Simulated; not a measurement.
**Scatterers in a linear Pt chain**

Wanted: T(E), conductance and thermopower of the chain with each of a few defects.

Program: an electronic-structure code. Level of theory: DFT PBEsol, plane waves, PAW; relaxation of a chain's period, in the first sound run; inputs show where later runs differ. Results are calculated unless marked as measured.

### Step 1. Starting point

The cell holds 1 atom: 1 Pt. Cell: a = 7.500 Å, b = 7.500 Å, c = 2.530 Å, α = 90.0°, β = 90.0°, γ = 90.0°. Vacuum lies along a and b. The structure's axis is c.

### Step 2. Relaxing the period

Band widths follow the bond lengths, so the chain is relaxed first. The atoms and the third cell vector are free; the box across stays fixed as vacuum. Moments are seeded so that a magnetic state can form if it lies lower. A Fermi-Dirac smearing is set since the result may be a metal. The pressure printed is a third of the stress's trace over the whole box, vacuum included; only the stress along the axis is relaxed.

The input, input.yaml:

```yaml
crystal:
  lattice:
    - [7.5, 0.0, 0.0]
    - [0.0, 7.5, 0.0]
    - [0.0, 0.0, 2.5296]
  atoms:
    - { symbol: Pt, position: [0.5, 0.5, 0.0], spin: 0.6 }
magnetization:
  spin_polarized: true
kpoints:
  mp_grid: { grid: [1, 1, 32] }
scf:
  occupations: { method: fermi_dirac, width: 0.05 }
hamiltonian:
  xc: pbesol
relax:
  cell: { fix: [a, b, alpha, beta, gamma] }
  max_steps: 60
```

The run is started by

```sh
$ dft run input.yaml --threads 4 --pin off --max-ram 8192MiB --backend cpu --events-out ev --progress --plain --runs-dir out
```

Numbers of over 12 decimals in the logs are rounded to 6 here.

The log of the run:

```text
Engine: dft, aarch64-unknown-linux-gnu
Pseudopotentials: kind: paw
Pseudopotential: Pt, paw, valence charge 18, recommended cutoff 420 eV (normal), Pt.paw
Functional definition: PBEsol
  exchange = pbesol_x
  correlation = pbesol_c
Crystal: 1 atoms, lattice volume = 142.290 Å³
Basis set: ecut = 420 eV, 2777 PW (Γ), exchange–correlation on 108×108×36 points (8 copies of the dense FFT grid, shifted against one another)
Bands: 14, of which v1, the nominal top of the filled ones, is band 9 counted from 1 (8 counted from 0)
Symmetry: 16 space group operations
Space group: P4/mmm (ITA 123), of the structure as read, at distance tolerance 5.2e-5 Å
Magnetic group: BNS 123.339 (UNI 999), of the structure as read, at distance tolerance 5.2e-5 Å
k-points: 17 of 32
Non-local potential: Pt, projectors of the file, l = 0: 3, l = 1: 2, l = 2: 2, l = 3: 1
PAW form: soft (Blöchl's): semilocal exchange-correlation on the pseudo side does not see the compensation charge
PAW frozen core: Pt, regenerated for the run's functional, and the local potential with it (the file was generated under x = pbe(κ = 0.804, μ = 0.219515), c = pbe(β = 0.066725))
PAW one-centre angular grid: Pt, 590 points (default); XC on 64 Gauss nodes
Initial density: superposition of atomic densities (neutral atoms: chi_scale 0, normalization atom)
Starting moments: Σ|m| = 0.6 μB on 1 of 1 site
Initial wavefunctions: pseudopotential atomic-orbital guess
Functional: x = pbesol(κ = 0.804, μ = 0.123457), c = pbesol(β = 0.046)
iter 1 solved again at ethr=3.00e-3 eV; its pass at ethr=3.10e-3 eV (dr2=5.40e-1 eV) is discarded
SCF iter   1: F=—  HF=-12380.224315 eV  |F-HF|=—  |Δ(HF+E_count)|=         —  Δρ=1.19e-2 (↑1.18e-2 ↓1.19e-2)  dr2=5.41e-1  dr2_m=6.62e-3  M=0.558 μB ∫|m|=0.558 μB  β_m=0.30  ethr=3.00e-3  ⟨swp⟩=1.0  Hψ=3093  notcnv=0
Mixer restart at iter 1: flushing history
preconditioner: auto → LDOS  [metal: Δε(μ)=0.083 eV  Ē_g=7.486 eV  σ=0.050 eV  W_gap=0.38  n_scr=20 (ndim 8)  ℏωp=9.8 eV  f_vac=0.709  D(μ)=3.56/eV (n_scr^D=20)]
spin=Collinear: LDOS preconditioning applied to the charge; magnetization (m = ρ↑ − ρ↓) channel mixes plain (no charge-response kernel on spin).
SCF iter   2: F=—  HF=-12380.265761 eV  |F-HF|=—  |Δ(HF+E_count)|=   4.14e-2  Δρ=7.44e-3 (↑7.14e-3 ↓7.44e-3)  dr2=1.67e-1  dr2_m=4.58e-3  M=0.539 μB ∫|m|=0.539 μB  β_m=0.49  ethr=3.00e-3  ⟨swp⟩=2.1  Hψ=638  notcnv=0
SCF iter   3: F=—  HF=-12380.403298 eV  |F-HF|=—  |Δ(HF+E_count)|=         —  Δρ=5.22e-3 (↑4.75e-3 ↓5.22e-3)  dr2=8.96e-3  dr2_m=2.56e-2  M=0.275 μB ∫|m|=0.275 μB  β_m=0.49  ethr=9.27e-4  ⟨swp⟩=2.3  Hψ=960  notcnv=0
Mixer restart at iter 3: flushing history
SCF iter   4: F=—  HF=-12380.417596 eV  |F-HF|=—  |Δ(HF+E_count)|=   1.43e-2  Δρ=3.67e-3 (↑3.67e-3 ↓3.45e-3)  dr2=2.43e-3  dr2_m=1.45e-2  M=0.207 μB ∫|m|=0.207 μB  β_m=0.70  ethr=4.98e-5  ⟨swp⟩=2.9  Hψ=921  notcnv=0  defer=2
SCF iter   5: F=—  HF=-12380.428101 eV  |F-HF|=—  |Δ(HF+E_count)|=   1.05e-2  Δρ=1.06e-3 (↑6.41e-4 ↓1.06e-3)  dr2=6.30e-4  dr2_m=7.62e-4  M=0.071 μB ∫|m|=0.071 μB  β_m=0.75  ethr=1.35e-5  ⟨swp⟩=2.0  Hψ=972  notcnv=0  defer=6
SCF iter   6: F=—  HF=-12380.428098 eV  |F-HF|=—  |Δ(HF+E_count)|=   2.29e-6  Δρ=5.04e-4 (↑3.03e-4 ↓5.04e-4)  dr2=3.22e-5  dr2_m=1.96e-4  M=0.035 μB ∫|m|=0.035 μB  β_m=0.87  ethr=3.50e-6  ⟨swp⟩=2.1  Hψ=854  notcnv=0  defer=10
SCF iter   7: F=—  HF=-12380.428333 eV  |F-HF|=—  |Δ(HF+E_count)|=   2.35e-4  Δρ=1.28e-4 (↑8.81e-5 ↓1.28e-4)  dr2=1.43e-5  dr2_m=1.12e-5  M=0.008 μB ∫|m|=0.008 μB  β_m=0.86  ethr=1.79e-7  ⟨swp⟩=2.4  Hψ=889  notcnv=0  defer=10
SCF iter   8: F=—  HF=-12380.428321 eV  |F-HF|=—  |Δ(HF+E_count)|=   1.15e-5  Δρ=2.51e-5 (↑1.66e-5 ↓2.51e-5)  dr2=7.20e-7  dr2_m=3.45e-7  M=0.002 μB ∫|m|=0.002 μB  β_m=0.93  ethr=7.97e-8  ⟨swp⟩=2.5  Hψ=731  notcnv=0  defer=10
SCF iter   9: F=—  HF=-12380.428324 eV  |F-HF|=—  |Δ(HF+E_count)|=   2.66e-6  Δρ=1.02e-5 (↑5.68e-6 ↓1.02e-5)  dr2=6.53e-8  dr2_m=4.79e-8  M=0.000 μB ∫|m|=0.000 μB  β_m=0.89  ethr=4.00e-9  ⟨swp⟩=2.0  Hψ=741  notcnv=0  defer=10
SCF iter  10: F=—  HF=-12380.428324 eV  |F-HF|=—  |Δ(HF+E_count)|=   7.22e-8  Δρ=2.17e-6 (↑2.17e-6 ↓1.48e-6)  dr2=1.91e-9  dr2_m=3.39e-9  M=0.000 μB ∫|m|=0.000 μB  β_m=0.94  ethr=3.63e-10  ⟨swp⟩=2.1  Hψ=760  notcnv=0  defer=10
SCF iter  11: F=—  HF=-12380.428324 eV  |F-HF|=—  |Δ(HF+E_count)|=   7.67e-9  Δρ=3.02e-7 (↑3.02e-7 ↓2.31e-7)  dr2=9.68e-11  dr2_m=7.21e-11  M=0.000 μB ∫|m|=0.000 μB  β_m=0.97  ethr=1.06e-11  ⟨swp⟩=2.0  Hψ=769  notcnv=0  defer=10
SCF iter  12: F=-12380.428324 eV  HF=-12380.428324 eV  |F-HF|=3.64e-12  |Δ(HF+E_count)|=  2.91e-10  Δρ=7.00e-8 (↑3.40e-8 ↓7.00e-8)  dr2=8.82e-12  dr2_m=1.27e-12  M=-0.000 μB ∫|m|=0.000 μB  ethr=1.00e-12  ⟨swp⟩=1.0  Hψ=1311  notcnv=0
WARN: the starting moments were not kept: the SCF closed with an absolute magnetisation of 1.8e-6 μB, where they sum to 0.6 μB in size (1 site). That is at most 0.1 of that sum. Measured as dr2_m measures the in/out step, that magnetisation stands 1.4e-12 eV from none, at or under the dr2_threshold of 1.0e-7 eV: it is no larger than a step whose dr2_m would equal this threshold. The system may hold no moment; this SC [...]
SCF 1 converged in 12 iterations: F = -12380.428324 eV  dr2 = 8.82e-12
  greatest PAW one-centre occupation: 1.000 electrons in one spin orbital (limit 2), on the Pt atom at site 0 (counted from 0), in its partial waves of l = 0
relax step   1: F+E_penalty+E_count = -12380.42832421 eV  Δ(F+E_penalty+E_count) = +0.000e0 eV  max|allowed force component| = 0.000e0 eV/Å  Δτ_max = 0.0000 Å  P = -2.333 GPa  Ω = 142.290 Å³  fix = [a, b, alpha, beta, gamma]  reactions: a -0.094, b -0.094 GPa  (12 SCF iters, dr2 threshold 1.00e-7 eV, accepted)
Crystal: 1 atoms, lattice volume = 135.353 Å³
Basis set: ecut = 420 eV, 2625 PW (Γ), exchange–correlation on 108×108×36 points (8 copies of the dense FFT grid, shifted against one another)
Initial density: handed on by an earlier stage of this run
Starting moments: Σ|m| = 0.6 μB on 1 of 1 site; this step starts from the density that it was given
Initial wavefunctions: those handed on with the density
iter 1 solved again at ethr=2.69e-5 eV; its pass at ethr=3.10e-3 eV (dr2=4.84e-3 eV) is discarded
SCF iter   1: F=—  HF=-12380.670279 eV  |F-HF|=—  |Δ(HF+E_count)|=         —  Δρ=1.53e-3 (↑1.53e-3 ↓1.10e-3)  dr2=4.68e-3  dr2_m=1.15e-4  M=0.020 μB ∫|m|=0.021 μB  β_m=0.65  ethr=2.69e-5  ⟨swp⟩=1.6  Hψ=3394  notcnv=0
preconditioner: auto → LDOS  [metal: Δε(μ)=0.021 eV  Ē_g=8.046 eV  σ=0.050 eV  W_gap=0.10  n_scr=8 (ndim 8)  ℏωp=10.1 eV  f_vac=0.711  D(μ)=1.66/eV (n_scr^D=8)]
[...]
iter 7 did not close the SCF: its close was put off for a magnetic moment that had not settled (scf_convergence_deferred on its scf_iter line)
SCF iter   7: F=-12380.712233 eV  HF=-12380.712233 eV  |F-HF|=2.91e-11  |Δ(HF+E_count)|=  5.84e-10  Δρ=3.65e-7 (↑2.07e-7 ↓3.65e-7)  dr2=3.62e-10  dr2_m=2.84e-11  M=0.000 μB ∫|m|=0.000 μB  β_m=0.92  ethr=6.17e-12  ⟨swp⟩=1.0  Hψ=1386  notcnv=0
SCF iter   8: F=-12380.712233 eV  HF=-12380.712233 eV  |F-HF|=3.64e-12  |Δ(HF+E_count)|=  1.64e-10  Δρ=4.67e-8 (↑4.67e-8 ↓3.42e-8)  dr2=4.50e-13  dr2_m=1.70e-12  M=0.000 μB ∫|m|=0.000 μB  ethr=2.01e-12  ⟨swp⟩=1.0  Hψ=1282  notcnv=0
the starting moments were not kept: the SCF closed with an absolute magnetisation of 1.6e-6 μB, where they sum to 0.6 μB in size (1 site). That is at most 0.1 of that sum. Measured as dr2_m measures the in/out step, that magnetisation stands 1.1e-12 eV from none, at or under the dr2_threshold of 1.0e-7 eV: it is no larger than a step whose dr2_m would equal this threshold.
SCF 3 converged in 8 iterations: F = -12380.712233 eV  dr2 = 4.50e-13
relax step   3: F+E_penalty+E_count = -12380.71223337 eV  Δ(F+E_penalty+E_count) = -4.424e-2 eV  max|allowed force component| = 0.000e0 eV/Å  Δτ_max = 0.0000 Å  P = +0.780 GPa  Ω = 128.282 Å³  energy of the carried Pulay correction = +1.347e-3 eV  fix = [a, b, alpha, beta, gamma]  reactions: a -0.094, b -0.094 GPa  (8 SCF iters, dr2 threshold 1.00e-7 eV, accepted)
[...]
relax step   4: F+E_penalty+E_count = -12380.72868914 eV  Δ(F+E_penalty+E_count) = -1.646e-2 eV  max|allowed force component| = 0.000e0 eV/Å  Δτ_max = 0.0000 Å  P = -0.230 GPa  Ω = 131.101 Å³  energy of the carried Pulay correction = +1.074e-3 eV  fix = [a, b, alpha, beta, gamma]  reactions: a -0.095, b -0.095 GPa  (7 SCF iters, dr2 threshold 1.00e-7 eV, accepted)
[...]
relax step   5: F+E_penalty+E_count = -12380.72955512 eV  Δ(F+E_penalty+E_count) = -8.660e-4 eV  max|allowed force component| = 0.000e0 eV/Å  Δτ_max = 0.0000 Å  P = -0.067 GPa  Ω = 130.594 Å³  energy of the carried Pulay correction = +1.123e-3 eV  fix = [a, b, alpha, beta, gamma]  reactions: a -0.095, b -0.095 GPa  (7 SCF iters, dr2 threshold 1.00e-7 eV, accepted)
Basis set: ecut = 420 eV, 2527 PW (Γ), exchange–correlation on 108×108×32 points (8 copies of the dense FFT grid, shifted against one another)
Initial wavefunctions: pseudopotential atomic-orbital guess (no wavefunctions were taken with the density)
iter 1 solved again at ethr=3.08e-7 eV; its pass at ethr=3.10e-3 eV (dr2=5.55e-5 eV) is discarded
SCF iter   1: F=—  HF=-12380.728335 eV  |F-HF|=—  |Δ(HF+E_count)|=         —  Δρ=8.25e-5 (↑8.25e-5 ↓8.24e-5)  dr2=6.43e-6  dr2_m=2.37e-13  M=0.000 μB ∫|m|=0.000 μB  β_m=0.65  ethr=3.08e-7  ⟨swp⟩=3.2  Hψ=3879  notcnv=0
preconditioner: auto → LDOS  [metal: Δε(μ)=0.075 eV  Ē_g=8.488 eV  σ=0.050 eV  W_gap=0.34  n_scr=8 (ndim 8)  ℏωp=10.3 eV  f_vac=0.713  D(μ)=1.55/eV (n_scr^D=8)]
spin=Collinear: LDOS preconditioning applied to the charge; magnetization (m = ρ↑ − ρ↓) channel mixes plain (no charge-response kernel on spin).
SCF iter   2: F=—  HF=-12380.728343 eV  |F-HF|=—  |Δ(HF+E_count)|=   7.95e-6  Δρ=2.63e-5 (↑2.63e-5 ↓2.63e-5)  dr2=5.22e-7  dr2_m=4.78e-13  M=0.000 μB ∫|m|=0.000 μB  β_m=0.58  ethr=3.57e-8  ⟨swp⟩=2.2  Hψ=772  notcnv=0
SCF iter   3: F=—  HF=-12380.728343 eV  |F-HF|=—  |Δ(HF+E_count)|=   3.65e-7  Δρ=6.10e-6 (↑6.10e-6 ↓6.10e-6)  dr2=3.65e-8  dr2_m=1.01e-13  M=0.000 μB ∫|m|=0.000 μB  β_m=0.75  ethr=2.90e-9  ⟨swp⟩=2.0  Hψ=780  notcnv=0
SCF iter   4: F=—  HF=-12380.728343 eV  |F-HF|=—  |Δ(HF+E_count)|=   7.31e-8  Δρ=7.32e-7 (↑7.32e-7 ↓7.30e-7)  dr2=1.65e-9  dr2_m=8.92e-15  M=0.000 μB ∫|m|=0.000 μB  β_m=0.69  ethr=2.03e-10  ⟨swp⟩=2.2  Hψ=646  notcnv=0
SCF iter   5: F=—  HF=-12380.728343 eV  |F-HF|=—  |Δ(HF+E_count)|=   4.24e-9  Δρ=2.15e-7 (↑2.15e-7 ↓2.14e-7)  dr2=9.77e-11  dr2_m=2.93e-15  M=0.000 μB ∫|m|=0.000 μB  β_m=0.78  ethr=9.16e-12  ⟨swp⟩=2.6  Hψ=770  notcnv=0
SCF iter   6: F=—  HF=-12380.728343 eV  |F-HF|=—  |Δ(HF+E_count)|=   2.18e-8  Δρ=1.28e-8 (↑1.28e-8 ↓1.26e-8)  dr2=1.93e-13  dr2_m=1.03e-16  M=0.000 μB ∫|m|=0.000 μB  β_m=0.80  ethr=1.00e-12  ⟨swp⟩=1.8  Hψ=562  notcnv=0
SCF iter   7: F=-12380.728343 eV  HF=-12380.728343 eV  |F-HF|=3.64e-12  |Δ(HF+E_count)|=  1.82e-12  Δρ=4.06e-9 (↑3.99e-9 ↓4.06e-9)  dr2=5.59e-14  dr2_m=8.03e-18  M=0.000 μB ∫|m|=0.000 μB  ethr=1.00e-12  ⟨swp⟩=3.9  Hψ=1678  notcnv=0
the starting moments were not kept: the SCF closed with an absolute magnetisation of 4.1e-9 μB, where they sum to 0.6 μB in size (1 site). That is at most 0.1 of that sum. Measured as dr2_m measures the in/out step, that magnetisation stands 7.9e-18 eV from none, at or under the dr2_threshold of 1.0e-11 eV: it is no larger than a step whose dr2_m would equal this threshold.
SCF 6 converged in 7 iterations: F = -12380.728343 eV  dr2 = 5.59e-14
relax step   6: F+E_penalty+E_count = -12380.72834321 eV  Δ(F+E_penalty+E_count) = +1.212e-3 eV  max|allowed force component| = 0.000e0 eV/Å  Δτ_max = 0.0000 Å  P = -0.067 GPa  Ω = 130.594 Å³  fix = [a, b, alpha, beta, gamma]  reactions: a -0.093, b -0.093 GPa  stress off target by 1.41e-2 GPa on what of the cell is left free  SCF on the basis re-selected at this cell (its energy is not comparable with the rows above)  (7 SCF iters)
basis re-selected at this cell: Δ(F+E_penalty+E_count) = +1.212e-3 eV, ΔP = -0.000 GPa vs the last step (what re-selecting the basis moved, of the pressure what is left beyond the Pulay correction that the steps carried, after the strain that the cell walked since its last selection, with what the two solves' SCF thresholds leave and, on support functions, any second-order correction that the steps lacked; it is no measure of the basis error at this ecutwfc). The dense FFT grid was sized anew with the basis: this SCF ran on 54×54×16 points, the steps before it on 54×54×18, so part of this shift can come from that change (see relax.cell in the input reference). [rest of the remark cut]
SCF converged after 7 iterations
Magnetization: 0.0000 μB (9.0000 up, 9.0000 down)
Absolute magnetization: 0.0000 μB (∫|ρ↑−ρ↓|, with the PAW one-centre terms)
Spin contamination: 0.0000 ħ² per cell (⟨S²⟩ above its minimum at these occupations)
Per-site moments (μB) at R_I (Å): [(3.172055890779999e-9, 0.957689)]
Free energy (F): -12380.728343 eV
Harris-Foulkes:  -12380.728343 eV  (|F-HF|=3.64e-12)
Internal energy: -12380.716263 eV  (E = F + TS)
E sigma→0 (E₀):  -12380.722303 eV
Entropy (-TS):   -0.012080 eV (-12.080 meV/atom)
Fermi energy:    -2.790080 eV
--- Per-component energies (eV) ---
  E_band       = -577.838329
  E_kinetic    = 637.169196
  E_local      = -5448.561829  (includes V_loc(G=0)·N_el)
  E_nonlocal   = 205.283180
  E_hartree    = 2310.159230
  E_xc         = -257.079530
  E_vxc        = -297.889907  (∫ρ·V_xc dr)
  E_paw        = -9317.855705  (= ΣΔE_a)
  E_vpaw       = -294.157613  (= ΣTr[D̂ρ^β])
  E_aug_tail   = 0.000194  (compensation charges beyond the density's cutoff)
  E_ewald      = -510.117981
  E_core_change = 0.286981  (= ΣΔE_core)
  E_smearing   = -0.012080  (= −TS)
  E_closure    = -0.000000  (closes the sum)
  Σ components = -12380.728343   (vs F -12380.728343, Δ=0.00e0)
--- Forces (eV/Å), atoms counted from 1 ---
  atom   1  Pt     0.00000000     0.00000000     0.00000000
  max |Σ_I F_I| component: 5.05e-29 eV/Å
--- Stress (GPa, compression-positive) ---
       -0.093227       0.000000       0.000000
        0.000000      -0.093227       0.000000
        0.000000       0.000000      -0.014112
  P = ⅓ Tr σ = -0.0669 GPa (-0.669 kbar)
--- Relaxed structure (5 steps of the walk, 5 accepted, 1 SCFs on fresh bases) ---
  F+E_penalty+E_count = -12380.72834321 eV   max|allowed force component| = 0.000e0 eV/Å   (the final SCF, on the basis selected at the relaxed cell)
  cell:  # Å, volume = 130.5940 Å³
    - [7.5, 0.0, 0.0]
    - [0.0, 7.5, 0.0]
    - [0.0, 0.0, 2.321670]
  atoms:
    - { symbol: Pt, position: [0.5, 0.5, 0.0] }
```

Elapsed: 7.9 s, on 4 threads of Arm Neoverse V1, shared host; peak memory 0.36 GiB.

The steps of the relaxation:

```tsv
step	energy less that of the first step (eV)	largest force component (eV/Å)	pressure (GPa)	volume (Å³)
1	0.0000	0.0000	-2.33	142.29
2	-0.2397	0.0000	-1.34	135.35
3	-0.2839	0.0000	0.78	128.28
4	-0.3004	0.0000	-0.23	131.10
5	-0.3012	0.0000	-0.07	130.59
6*	-0.3000	0.0000	-0.07	130.59
```

Relaxation steps marked * repeat the geometry before them on a plane-wave basis chosen anew for their cell, so energy and pressure can jump there.

```tsv
cell as run	before	after	change
c (Å)	2.530	2.322	-8.2 %
```

Final coordinates:

```cif
data_structure
_symmetry_space_group_name_H-M 'P 1'
_symmetry_Int_Tables_number 1
_cell_length_a 7.5000
_cell_length_b 7.5000
_cell_length_c 2.3217
_cell_angle_alpha 90.000
_cell_angle_beta 90.000
_cell_angle_gamma 90.000
_cell_volume 130.59
loop_
_atom_site_label
_atom_site_type_symbol
_atom_site_fract_x
_atom_site_fract_y
_atom_site_fract_z
_atom_site_occupancy
Pt1 Pt 0.50000 0.50000 0.00000 1
```

This step gave:

```yaml
energy_at_zero_smearing: -12380.7223 eV
cell_length_along_the_wire: 2.322 Å
```

The cell's length comes to 2.322 Å with no moment.

### Step 3. Bands of the perfect wire

This step: DFT PBEsol, plane waves, PAW; channels and complex bands of a perfect chain.

At the relaxed period the Bloch states of the perfect chain are found at each energy: those that move forward count the open channels, and those that decay describe how a disturbance dies away inside the wire itself. An energy step of 0.035 eV is under the 0.039 eV that the program asks for its thermal average at 300 K.

input.yaml, the sections that differ from step 2:

```yaml
crystal:
  lattice:
    - [7.5, 0.0, 0.0]
    - [0.0, 7.5, 0.0]
    - [0.0, 0.0, 2.3216704931]
  atoms:
    - { symbol: Pt, position: [0.5, 0.5, 0.0] }
kpoints:
  mp_grid: { grid: [1, 1, 35] }
output:
  transmission:
    e_range: [-2, 2]
    de: 0.035
    kmesh: [1, 1]
    reduced_basis: true
    leads: [[0, 0]]
# scf, hamiltonian: as in step 2
# magnetization: removed
# relax: removed
```

The log of the run:

```text
[...]
Crystal: 1 atoms, lattice volume = 130.594 Å³
Basis set: ecut = 420 eV, 2527 PW (Γ)
Bands: 13, of which v1, the nominal top of the filled ones, is band 9 counted from 1 (8 counted from 0)
Symmetry: 16 space group operations
[...]
k-points: 18 of 35
[...]
SCF iter   1: F=—  HF=-12380.727249 eV  |F-HF|=—  |Δ(HF+E_count)|=         —  Δρ=7.01e-3  dr2=2.83e-2  ethr=1.77e-3  ⟨swp⟩=6.1  Hψ=1362  notcnv=0
[...]
SCF iter   6: F=-12380.731291 eV  HF=-12380.731291 eV  |F-HF|=7.99e-9  |Δ(HF+E_count)|=   4.14e-8  Δρ=1.58e-6  dr2=2.83e-9  ethr=5.56e-10  ⟨swp⟩=5.1  Hψ=875  notcnv=0
SCF 1 converged in 6 iterations: F = -12380.731291 eV  dr2 = 2.83e-9
[...]
transmission: 3 of 18 steps passed
transmission: 6 of 18 steps passed
[...]
transmission: 18 of 18 steps passed
SCF converged after 6 iterations
Free energy (F): -12380.731291 eV
[...]
Internal energy: -12380.723969 eV  (E = F + TS)
E sigma→0 (E₀):  -12380.727630 eV
Entropy (-TS):   -0.007322 eV (-7.322 meV/atom)
Fermi energy:    -2.849274 eV
[...]
--- Band table (eV; the first three rows and the last of 18) ---
  k-point 0: bands = [... 5 lower, -4.7320, -4.5298, -4.5256, -1.8461, -1.8461, 0.7246, 0.7246, 2.8993]
  k-point 1: bands = [... 5 lower, -4.7154, -4.5210, -4.5169, -1.9485, -1.9485, 0.8074, 0.8074, 2.9213]
  k-point 2: bands = [... 5 lower, -4.6656, -4.4949, -4.4909, -2.2220, -2.2220, 1.0250, 1.0250, 2.9873]
  k-point 17: bands = [... 5 lower, -7.2285, -3.3108, -3.3100, -2.4620, 2.3437, 6.8827, 7.7343, 7.7343]
--- Transmission ---
  basis      : 497 plane waves across, 3 finite elements along
  points     : 1, standing for a mesh of 1 x 1
  filling    : by the input's occupations and mesh, since the crystals that have channels conduct as metals do. If one of these is a semiconductor, that mesh has misplaced its level
  energies   : 115 from -2.000000 to 1.990000 eV about the Fermi level, 0.035000 eV apart; the leads are filled to 0.000000 eV, and channels, transmission and decay are at -0.005000 eV
  crystal 0  : Pt1, at the sites [0, 0], period 2.3217 Å: whole cells are its period
    offset         : up to 0.0000 Å between an atom of the period and one for which it stands
    filled         : 21.8 meV under the level at which it is neutral
    channels       : 4.000000e0 a spin
    conductance    : 5.5098e14 S/m² at 300 K; may be off by some 0.0 % by where its bands' edges are placed, 0.0 % from the distance to neutral
```

Elapsed: 7.1 s, on 4 threads; peak memory 0.37 GiB.

This step gave:

| Item | Value |
| --- | --- |
| energy at zero smearing | -12380.7276 eV |
| channels at the energy nearest the Fermi level, one spin | 4 |
| conductance of the lead as this run defines it | 4.000 G₀ |
| band gap | 0 eV |

Open channels of the lead, one spin against energy, zero at the Fermi level:

```tsv
energy (eV)	open channels of the lead, one spin
-2.000	3
-1.790	4
-1.615	6
-1.405	6
-1.195	6
-0.985	6
-0.810	6
-0.600	6
-0.390	4
-0.215	4
-0.005	4
0.205	4
0.415	3
0.590	3
0.800	3
1.010	1
1.185	1
1.395	1
1.605	1
1.815	1
```

The slowest values at each energy, most degenerate partners merged, listed up to 1.5 1/Å. The Im kz of the slowest decaying states by energy, zero at the Fermi level:

```tsv
energy (eV)	decay 1 (Å⁻¹)	decay 2 (Å⁻¹)	decay 3 (Å⁻¹)	decay 4 (Å⁻¹)
-2.0000	0.205	0.452	0.456	1.43
-1.7550	0.223	0.230	1.40	1.42
-1.5100	1.38	1.40	-	-
-1.2650	1.36	1.37	-	-
-0.9850	1.33	1.35	1.50	-
-0.7400	1.31	1.32	1.48	-
-0.4950	1.28	1.30	1.45	-
-0.2500	0.324	0.324	1.26	1.27
-0.0050	0.460	0.460	1.23	1.25
0.2400	0.553	0.553	1.21	1.22
0.4850	0.126	0.623	0.623	1.18
0.7650	0.252	0.687	0.687	1.15
1.0100	0.0198	0.320	0.733	0.733
1.2550	0.114	0.372	0.772	0.772
1.5000	0.153	0.414	0.805	0.805
1.7450	0.176	0.450	0.834	0.834
```

By hand: the program gives 5.5098 × 10^14 S/m² over the cell's cross-section of 56.25 Å² = 5.625 × 10^-19 m², so one cell conducts 3.099 × 10^-4 S. Divided by G0 = 2e²/h = 7.748 × 10^-5 S this is 4.00 G0, a resistance of 3.23 kΩ.

At the computed energy nearest the Fermi level there are 4 channels a spin, and the thermal average gives 4.00 G₀.

(Continued in part 2 of 5.)

[Logs are printed without paths, hosts, clocks, repeated set-up lines and the standing remarks that a program may print on its own settings, such as how far it seeks lower states.]

[Hosts, paths, dates, database ids (printed as entryN), source tags and the programs' standing remarks are cut or masked in the printed files.]
